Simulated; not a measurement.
**SnGe monolayer under biaxial strain in the plane of the sheet**

Wanted: the shifts of the zone-centre modes of SnGe monolayer with strain.

Calculated with an electronic-structure code; DFT PBEsol, scalar-relativistic, plane waves, PAW; PAW set soft_1.

## (1) Starting point

The cell holds 2 atoms: 1 Ge and 1 Sn. Cell: a = 4.350 Å, b = 4.350 Å, c = 25.300 Å, α = 90.0°, β = 90.0°, γ = 120.0°. Vacuum lies along c. The height across the vacuum is the one that the program set for its solve, not the one typed.

## (2) Bringing the structure to rest

Harmonic phonons are second derivatives at a point where the forces vanish, and they are wanted at zero stress, so atoms and cell are relaxed first. The program lengthens the typed cell of 20.0 Å along the normal to 25.3 Å, as its cut-off of the electrostatics needs, and moves no atom.

input.yaml

```yaml
crystal:
  lattice:
    - [4.35, 0.0, 0.0]
    - [-2.175, 3.76721, 0.0]
    - [0.0, 0.0, 20.0]
  atoms:
    - { symbol: Ge, position: [0.333333, 0.666667, 0.51875] }
    - { symbol: Sn, position: [0.666667, 0.333333, 0.48125] }
  periodic: [true, true, false]
kpoints:
  mp_grid: { grid: [9, 9, 1] }
hamiltonian:
  xc: pbesol
  pseudopotentials: { kind: paw, paw: { folder: soft_1 }, xc_functional: pbe }
scf:
  occupations: { method: gaussian, width: 0.01 }
output:
  forces: true
  stress: true
  eigenvalues: true
relax:
  adjacent_minimum: "off"
  f_tol: 0.005
  max_steps: 80
  cell: { stress_2d_tol: 0.02 }
```

Run with:

```sh
dft run input.yaml --threads 4 --pin off --max-ram 16384MiB --backend cpu --events-out ev --progress --plain --runs-dir out
```

Numbers of over 12 decimals in the logs are rounded to 6 here.

What it wrote:

```text
Warning: crystal.periodic: the lattice vector that does not repeat stood 0.000° off the slab's normal, 20.000 Å along it as the deck builds it. The run solves the slab on a vector along the normal, 25.300 Å long, with every atom where it was (on the deck's vector they left 19.25 Å outside them, and the widest stretch free of ions among them is 0.75 Å). A fractional position that the run reports is one of the run's ce [...]
Warning: the atoms were moved onto the symmetric positions of the space group found under crystal.symmetry.tolerance 1.0e-5 (fractional; no operation is sought that the atoms, as they stand in a round, miss by more than twice it, and no atom is moved by as much as it), and the run uses the moved positions. Before a round's move an operation carried an atom to 4.35e-6 Å from where it should land, the largest such dist [...]
crystal.periodic: the lattice vector that does not repeat stood 0.000° off the slab's normal, 20.000 Å along it as the deck builds it. The run solves the slab on a vector along the normal, 25.300 Å long, with every atom where it was (on the deck's vector they left 19.25 Å outside them, and the widest stretch free of ions among them is 0.75 Å). A fractional position that the run reports is one of the run's cell, which [...]
Engine: dft, aarch64-unknown-linux-gnu
Pseudopotentials: kind: paw
Pseudopotential: Ge, paw, valence charge 14, recommended cutoff 420 eV (normal), soft_1/Ge.paw
Pseudopotential: Sn, paw, valence charge 14, recommended cutoff 420 eV (normal), soft_1/Sn.paw
Functional definition: PBEsol
  exchange = pbesol_x
  correlation = pbesol_c
Crystal: 2 atoms, lattice volume = 414.600 Å³
Basis set: ecut = 420 eV, 8119 PW (Γ), exchange–correlation on 60×60×360 points (8 copies of the dense FFT grid, shifted against one another)
Bands: 18, of which v1, the nominal top of the filled ones, is band 14 counted from 1 (13 counted from 0)
Symmetry: 6 space group operations
Space group: P3m1 (ITA 156), of the structure as read, at distance tolerance 7.5e-5 Å
k-points: 12 of 81 (time reversal used)
Non-local potential: Ge, projectors of the file, l = 0: 2, l = 1: 2, l = 2: 3, l = 3: 1
Non-local potential: Sn, projectors of the file, l = 0: 2, l = 1: 2, l = 2: 2, l = 3: 1
PAW form: soft (Blöchl's): semilocal exchange-correlation on the pseudo side does not see the compensation charge
PAW frozen core: Ge, regenerated for the run's functional, and the local potential with it (the file was generated under x = pbe(κ = 0.804, μ = 0.219515), c = pbe(β = 0.066725))
PAW frozen core: Sn, regenerated for the run's functional, and the local potential with it (the file was generated under x = pbe(κ = 0.804, μ = 0.219515), c = pbe(β = 0.066725))
PAW one-centre angular grid: Ge, 590 points (default); XC on 64 Gauss nodes
PAW one-centre angular grid: Sn, 590 points (default); XC on 64 Gauss nodes
Initial density: superposition of atomic densities (neutral atoms: chi_scale 0, normalization atom)
Initial wavefunctions: pseudopotential atomic-orbital guess
Functional: x = pbesol(κ = 0.804, μ = 0.123457), c = pbesol(β = 0.046)
iter 1 solved again at ethr=2.54e-3 eV; its pass at ethr=3.10e-3 eV (dr2=7.11e-1 eV) is discarded
SCF iter   1: F=—  HF=-10202.363861 eV  |F-HF|=—  |Δ(HF+E_count)|=         —  Δρ=9.90e-3  dr2=7.23e-1  ethr=2.54e-3  ⟨swp⟩=1.0  Hψ=1893  notcnv=0
preconditioner: auto → Resta (q_TF=auto, 1.741 Å⁻¹)  ε∞=1.4  [insulator: Δε(μ)=0.212 eV  Ē_g=7.991 eV  σ=0.010 eV  W_gap=1.00  n_scr=44 (ndim 8)  ℏωp=5.2 eV  f_vac=0.781  D(μ)=0.00/eV (n_scr^D=0)  ε∞_Penn≈1.4  vacuum switching on, ρ_ref=4.6e-3 e/Å³]
SCF iter   2: F=—  HF=-10202.222933 eV  |F-HF|=—  |Δ(HF+E_count)|=   1.41e-1  Δρ=5.14e-3  dr2=3.06e-1  ethr=2.54e-3  ⟨swp⟩=4.7  Hψ=452  notcnv=0
preconditioner: auto → LDOS  [insulator: Δε(μ)=0.035 eV  Ē_g=7.796 eV  σ=0.010 eV  W_gap=0.99  n_scr=44 (ndim 8)  ℏωp=5.2 eV  f_vac=0.787  D(μ)=0.25/eV (n_scr^D=2)  ε∞_Penn≈1.4  β→1.0]
SCF iter   3: F=—  HF=-10202.187899 eV  |F-HF|=—  |Δ(HF+E_count)|=   3.50e-2  Δρ=2.41e-3  dr2=1.34e-1  ethr=1.09e-3  ⟨swp⟩=4.9  Hψ=614  notcnv=0
SCF iter   4: F=—  HF=-10202.168391 eV  |F-HF|=—  |Δ(HF+E_count)|=   1.95e-2  Δρ=5.03e-4  dr2=2.62e-3  ethr=4.79e-4  ⟨swp⟩=4.0  Hψ=447  notcnv=0  defer=1
SCF iter   5: F=—  HF=-10202.167881 eV  |F-HF|=—  |Δ(HF+E_count)|=   5.11e-4  Δρ=1.49e-4  dr2=6.39e-5  ethr=9.36e-6  ⟨swp⟩=5.2  Hψ=577  notcnv=0
SCF iter   6: F=—  HF=-10202.167929 eV  |F-HF|=—  |Δ(HF+E_count)|=   4.86e-5  Δρ=4.42e-5  dr2=6.90e-6  ethr=2.28e-7  ⟨swp⟩=2.8  Hψ=457  notcnv=0
SCF iter   7: F=—  HF=-10202.167931 eV  |F-HF|=—  |Δ(HF+E_count)|=   1.34e-6  Δρ=7.03e-6  dr2=1.55e-7  ethr=2.46e-8  ⟨swp⟩=2.8  Hψ=433  notcnv=0
SCF iter   8: F=-10202.167931 eV  HF=-10202.167931 eV  |F-HF|=3.34e-8  |Δ(HF+E_count)|=   3.17e-7  Δρ=1.79e-6  dr2=1.39e-8  ethr=3.57e-10  ⟨swp⟩=11.5  Hψ=1280  notcnv=0
SCF 1 converged in 8 iterations: F = -10202.167931 eV  dr2 = 1.39e-8
  greatest PAW one-centre occupation: 0.998 electrons in one spin orbital (limit 2), on the Ge atom at site 0 (counted from 0), in its partial waves of l = 2
relax step   1: F+E_penalty+E_count = -10202.16793095 eV  Δ(F+E_penalty+E_count) = +0.000e0 eV  max|allowed force component| = 7.414e-2 eV/Å  Δτ_max = 0.0000 Å  P = -0.671 N/m  Ω = 414.600 Å³  fix = [c, alpha, beta]  reactions: c -0.000 N/m  (8 SCF iters, dr2 threshold 1.00e-7 eV, accepted)
Crystal: 2 atoms, lattice volume = 408.366 Å³
Basis set: ecut = 420 eV, 7987 PW (Γ), exchange–correlation on 60×60×360 points (8 copies of the dense FFT grid, shifted against one another)
Initial density: handed on by an earlier stage of this run
Initial wavefunctions: those handed on with the density
iter 1 solved again at ethr=2.55e-6 eV; its pass at ethr=3.10e-3 eV (dr2=7.14e-4 eV) is discarded
SCF iter   1: F=—  HF=-10202.175337 eV  |F-HF|=—  |Δ(HF+E_count)|=         —  Δρ=3.24e-4  dr2=7.29e-4  ethr=2.55e-6  ⟨swp⟩=4.2  Hψ=1793  notcnv=0
preconditioner: auto → Resta (q_TF=auto, 1.745 Å⁻¹)  ε∞=1.4  [insulator: Δε(μ)=0.225 eV  Ē_g=7.815 eV  σ=0.010 eV  W_gap=1.00  n_scr=32 (ndim 8)  ℏωp=5.2 eV  f_vac=0.796  D(μ)=0.00/eV (n_scr^D=0)  ε∞_Penn≈1.4  vacuum switching on, ρ_ref=4.4e-3 e/Å³]
SCF iter   2: F=—  HF=-10202.175238 eV  |F-HF|=—  |Δ(HF+E_count)|=   9.89e-5  Δρ=1.55e-4  dr2=3.31e-4  ethr=2.55e-6  ⟨swp⟩=2.9  Hψ=352  notcnv=0
SCF iter   3: F=—  HF=-10202.175218 eV  |F-HF|=—  |Δ(HF+E_count)|=   2.05e-5  Δρ=9.83e-5  dr2=1.44e-4  ethr=1.18e-6  ⟨swp⟩=2.8  Hψ=364  notcnv=0
SCF iter   4: F=—  HF=-10202.175229 eV  |F-HF|=—  |Δ(HF+E_count)|=   1.11e-5  Δρ=3.69e-5  dr2=7.40e-6  ethr=5.15e-7  ⟨swp⟩=2.1  Hψ=246  notcnv=0
SCF iter   5: F=—  HF=-10202.175231 eV  |F-HF|=—  |Δ(HF+E_count)|=   2.17e-6  Δρ=1.03e-5  dr2=3.27e-7  ethr=2.64e-8  ⟨swp⟩=3.1  Hψ=412  notcnv=0
SCF iter   6: F=-10202.175231 eV  HF=-10202.175231 eV  |F-HF|=1.23e-8  |Δ(HF+E_count)|=   2.15e-7  Δρ=2.47e-6  dr2=3.70e-8  ethr=7.14e-10  ⟨swp⟩=9.7  Hψ=1130  notcnv=0
SCF 2 converged in 6 iterations: F = -10202.175231 eV  dr2 = 3.70e-8
relax step   2: F+E_penalty+E_count = -10202.17523103 eV  Δ(F+E_penalty+E_count) = -7.300e-3 eV  max|allowed force component| = 2.070e-2 eV/Å  Δτ_max = 0.0080 Å  P = -0.204 N/m  Ω = 408.366 Å³  energy of the carried Pulay correction = +6.690e-5 eV  fix = [c, alpha, beta]  reactions: c -0.000 N/m  (6 SCF iters, dr2 threshold 2.00e-7 eV, accepted)
Crystal: 2 atoms, lattice volume = 404.348 Å³
Basis set: ecut = 420 eV, 7903 PW (Γ), exchange–correlation on 60×60×360 points (8 copies of the dense FFT grid, shifted against one another)
iter 1 solved again at ethr=1.90e-6 eV; its pass at ethr=3.10e-3 eV (dr2=5.32e-4 eV) is discarded
SCF iter   1: F=—  HF=-10202.176363 eV  |F-HF|=—  |Δ(HF+E_count)|=         —  Δρ=2.49e-4  dr2=6.02e-4  ethr=1.90e-6  ⟨swp⟩=4.3  Hψ=1760  notcnv=0
preconditioner: auto → Resta (q_TF=auto, 1.748 Å⁻¹)  ε∞=1.4  [insulator: Δε(μ)=0.221 eV  Ē_g=7.833 eV  σ=0.010 eV  W_gap=1.00  n_scr=32 (ndim 8)  ℏωp=5.2 eV  f_vac=0.796  D(μ)=0.00/eV (n_scr^D=0)  ε∞_Penn≈1.4  vacuum switching on, ρ_ref=4.5e-3 e/Å³]
SCF iter   2: F=—  HF=-10202.176195 eV  |F-HF|=—  |Δ(HF+E_count)|=   1.68e-4  Δρ=1.41e-4  dr2=2.25e-4  ethr=1.90e-6  ⟨swp⟩=2.3  Hψ=347  notcnv=0
SCF iter   3: F=—  HF=-10202.176181 eV  |F-HF|=—  |Δ(HF+E_count)|=   1.34e-5  Δρ=8.88e-5  dr2=2.13e-4  ethr=8.02e-7  ⟨swp⟩=3.6  Hψ=412  notcnv=0
SCF iter   4: F=—  HF=-10202.176148 eV  |F-HF|=—  |Δ(HF+E_count)|=   3.36e-5  Δρ=2.43e-5  dr2=2.02e-6  ethr=7.61e-7  ⟨swp⟩=2.1  Hψ=255  notcnv=0
SCF iter   5: F=—  HF=-10202.176171 eV  |F-HF|=—  |Δ(HF+E_count)|=   2.35e-5  Δρ=6.32e-6  dr2=1.79e-7  ethr=7.21e-9  ⟨swp⟩=3.0  Hψ=425  notcnv=0
SCF iter   6: F=-10202.176171 eV  HF=-10202.176171 eV  |F-HF|=8.69e-9  |Δ(HF+E_count)|=   7.06e-8  Δρ=2.03e-6  dr2=1.28e-8  ethr=3.22e-10  ⟨swp⟩=9.8  Hψ=1193  notcnv=0
SCF 3 converged in 6 iterations: F = -10202.176171 eV  dr2 = 1.28e-8
relax step   3: F+E_penalty+E_count = -10202.17617121 eV  Δ(F+E_penalty+E_count) = -9.402e-4 eV  max|allowed force component| = 1.634e-2 eV/Å  Δτ_max = 0.0100 Å  P = +0.033 N/m  Ω = 404.348 Å³  energy of the carried Pulay correction = +1.106e-4 eV  fix = [c, alpha, beta]  reactions: c +0.000 N/m  (6 SCF iters, dr2 threshold 9.00e-8 eV, accepted)
[...]
relax step   4: F+E_penalty+E_count = -10202.17624479 eV  Δ(F+E_penalty+E_count) = -7.358e-5 eV  max|allowed force component| = 1.079e-3 eV/Å  Δτ_max = 0.0034 Å  P = +0.002 N/m  Ω = 405.040 Å³  energy of the carried Pulay correction = +1.030e-4 eV  fix = [c, alpha, beta]  reactions: c +0.000 N/m  (5 SCF iters, dr2 threshold 1.67e-8 eV, accepted)
Initial wavefunctions: pseudopotential atomic-orbital guess (no wavefunctions were taken with the density)
iter 1 solved again at ethr=8.14e-7 eV; its pass at ethr=3.10e-3 eV (dr2=2.28e-4 eV) is discarded
SCF iter   1: F=—  HF=-10202.176199 eV  |F-HF|=—  |Δ(HF+E_count)|=         —  Δρ=5.60e-6  dr2=3.84e-8  ethr=8.14e-7  ⟨swp⟩=5.2  Hψ=2386  notcnv=0
eigensolver tolerance schedule: the retry pair's looser diagonalisation over-reported the residual by 5940.49 of it (diagonalisation noise at an unbounded share of the residual, at the tolerance the schedule requests for it); recorded, not acted on — ethr = c·dr2/N_el stays at c = 1.0e-1
preconditioner: auto → Resta (q_TF=auto, 1.748 Å⁻¹)  ε∞=1.4  [insulator: Δε(μ)=0.217 eV  Ē_g=7.824 eV  σ=0.010 eV  W_gap=1.00  n_scr=32 (ndim 8)  ℏωp=5.2 eV  f_vac=0.796  D(μ)=0.00/eV (n_scr^D=0)  ε∞_Penn≈1.4  vacuum switching on, ρ_ref=4.4e-3 e/Å³]
SCF iter   2: F=—  HF=-10202.176143 eV  |F-HF|=—  |Δ(HF+E_count)|=   5.64e-5  Δρ=3.47e-6  dr2=2.60e-8  ethr=1.37e-10  ⟨swp⟩=4.9  Hψ=696  notcnv=0
SCF iter   3: F=—  HF=-10202.176143 eV  |F-HF|=—  |Δ(HF+E_count)|=  6.44e-10  Δρ=1.48e-6  dr2=1.02e-8  ethr=9.27e-11  ⟨swp⟩=2.0  Hψ=324  notcnv=0
SCF iter   4: F=—  HF=-10202.176143 eV  |F-HF|=—  |Δ(HF+E_count)|=   3.16e-9  Δρ=7.99e-7  dr2=1.35e-8  ethr=3.65e-11  ⟨swp⟩=4.0  Hψ=427  notcnv=0
SCF iter   5: F=—  HF=-10202.176143 eV  |F-HF|=—  |Δ(HF+E_count)|=   1.90e-9  Δρ=3.16e-7  dr2=4.64e-10  ethr=3.65e-11  ⟨swp⟩=2.1  Hψ=272  notcnv=0
SCF iter   6: F=—  HF=-10202.176143 eV  |F-HF|=—  |Δ(HF+E_count)|=  6.55e-11  Δρ=5.62e-8  dr2=1.03e-11  ethr=1.66e-12  ⟨swp⟩=3.6  Hψ=466  notcnv=0
SCF iter   7: F=-10202.176143 eV  HF=-10202.176143 eV  |F-HF|=1.09e-11  |Δ(HF+E_count)|=  3.64e-11  Δρ=1.62e-8  dr2=1.38e-12  ethr=1.00e-12  ⟨swp⟩=9.5  Hψ=1336  notcnv=0
SCF 5 converged in 7 iterations: F = -10202.176143 eV  dr2 = 1.38e-12
relax step   5: F+E_penalty+E_count = -10202.17614258 eV  Δ(F+E_penalty+E_count) = +1.022e-4 eV  max|allowed force component| = 1.084e-3 eV/Å  Δτ_max = 0.0000 Å  P = +0.002 N/m  Ω = 405.040 Å³  fix = [c, alpha, beta]  reactions: c +0.000 N/m  stress off target by 1.74e-3 N/m on what of the cell is left free  SCF on the basis re-selected at this cell (its energy is not comparable with the rows above)  (7 SCF iters)
basis re-selected at this cell: Δ(F+E_penalty+E_count) = +1.022e-4 eV, ΔP = -0.000 N/m vs the last step (what re-selecting the basis moved, of the pressure what is left beyond the Pulay correction that the steps carried, after the strain that the cell walked since its last selection, with what the two solves' SCF thresholds leave and, on support functions, any second-order correction that the steps lacked; it is no m [...]
SCF converged after 7 iterations
Free energy (F): -10202.176143 eV
Harris-Foulkes:  -10202.176143 eV  (|F-HF|=1.09e-11)
Internal energy: -10202.176143 eV  (E = F + TS)
E sigma→0 (E₀):  -10202.176143 eV
Fermi energy:    -4.412114 eV
--- Per-component energies (eV) ---
  E_band       = -614.616417
  E_kinetic    = 259.449428
  E_local      = -28279.141828  (includes V_loc(G=0)·N_el)
  E_nonlocal   = 364.256738
  E_hartree    = 13897.643379
  E_xc         = -194.418477
  E_vxc        = -143.561378  (∫ρ·V_xc dr)
  E_paw        = -6265.843472  (= ΣΔE_a)
  E_vpaw       = -610.906558  (= ΣTr[D̂ρ^β])
  E_aug_tail   = 0.000310  (compensation charges beyond the density's cutoff)
  E_ewald      = 10014.675001
  E_core_change = 1.202777  (= ΣΔE_core)
  E_smearing   = -0.000000  (= −TS)
  E_closure    = 0.000000  (closes the sum)
  Σ components = -10202.176143   (vs F -10202.176143, Δ=0.00e0)
--- Forces (eV/Å), atoms counted from 1 ---
  atom   1  Ge    -0.00000000    -0.00000000     0.00108353
  atom   2  Sn    -0.00000000     0.00000000    -0.00108387
  max |Σ_I F_I| component: 3.41e-7 eV/Å
--- 2D stress c σ (N/m, compression-positive) ---
        0.001743      -0.000000       0.000000
       -0.000000       0.001743       0.000000
        0.000000       0.000000       0.000000
  P = ½ c Tr σ = 0.0017 N/m
--- Band table (eV; the first three rows and the last of 12) ---
  k-point 0: bands = [... 10 lower, -14.8334, -7.7236, -4.7237, -4.7237, -4.0297, -2.1606, -0.7525, -0.7525]
  k-point 1: bands = [... 10 lower, -14.7119, -7.8584, -5.8311, -4.9735, -2.9402, -2.1123, -0.8742, -0.3082]
  k-point 2: bands = [... 10 lower, -14.3537, -8.6726, -6.3249, -5.4679, -2.7013, -2.1617, -0.3015, 0.3111]
  k-point 11: bands = [... 10 lower, -12.4746, -11.5777, -7.7419, -4.5206, -4.3036, -0.3657, 1.1123, 1.1810]
--- Relaxed structure (4 steps of the walk, 4 accepted, 1 SCFs on fresh bases) ---
  F+E_penalty+E_count = -10202.17614258 eV   max|allowed force component| = 1.084e-3 eV/Å   (the final SCF, on the basis selected at the relaxed cell)
  cell:  # Å, volume = 405.0398 Å³
    - [4.299553, 0, 0]
    - [-2.149776, 3.723522, 0]
    - [0, 0, 25.3]
  atoms:
    - { symbol: Ge, position: [0.333333, 0.666667, 0.410026] }
    - { symbol: Sn, position: [0.666667, 0.333333, 0.380488] }
```

The job ended after 16 s (4 threads of Arm Neoverse V1, shared host; peak memory 0.67 GiB; 58 s of CPU time).

Step by step:

```tsv
step	energy less that of the first step (eV)	largest force component (eV/Å)	volume (Å³)
1	0.0000	0.0741	414.60
2	-0.0073	0.0207	408.37
3	-0.0082	0.0163	404.35
4	-0.0083	0.0011	405.04
5*	-0.0082	0.0011	405.04
```

Relaxation steps marked * repeat the geometry before them on a plane-wave basis chosen anew for their cell, so energy and pressure can jump there.

The run keeps the 6 symmetry operations that it works with, so distortions that break them were not tested.

```tsv
cell as run	before	after	change
a (Å)	4.350	4.300	-1.2 %
b (Å)	4.350	4.300	-1.2 %
```

The relaxed structure:

```xyz
2
Lattice="4.2996 0.0000 0.0000 -2.1498 3.7235 0.0000 0.0000 0.0000 25.3000" Properties=species:S:1:pos:R:3
Ge    0.0000    2.4823   10.3737
Sn    2.1498    1.2412    9.6263
```

Numbers from this step:

* gap on the k-mesh: 0.2170 eV
* area per atom: 8.005 Å²

The relaxation ends with a largest force component of 0.0011 eV/Å.

[end of part 1 of 3]

[Logs are printed without paths, hosts, clocks, repeated set-up lines and the standing remarks that a program may print on its own settings, such as how far it seeks lower states.]

[Hosts, paths, dates, database ids (printed as entryN), source tags and the programs' standing remarks are cut or masked in the printed files.]
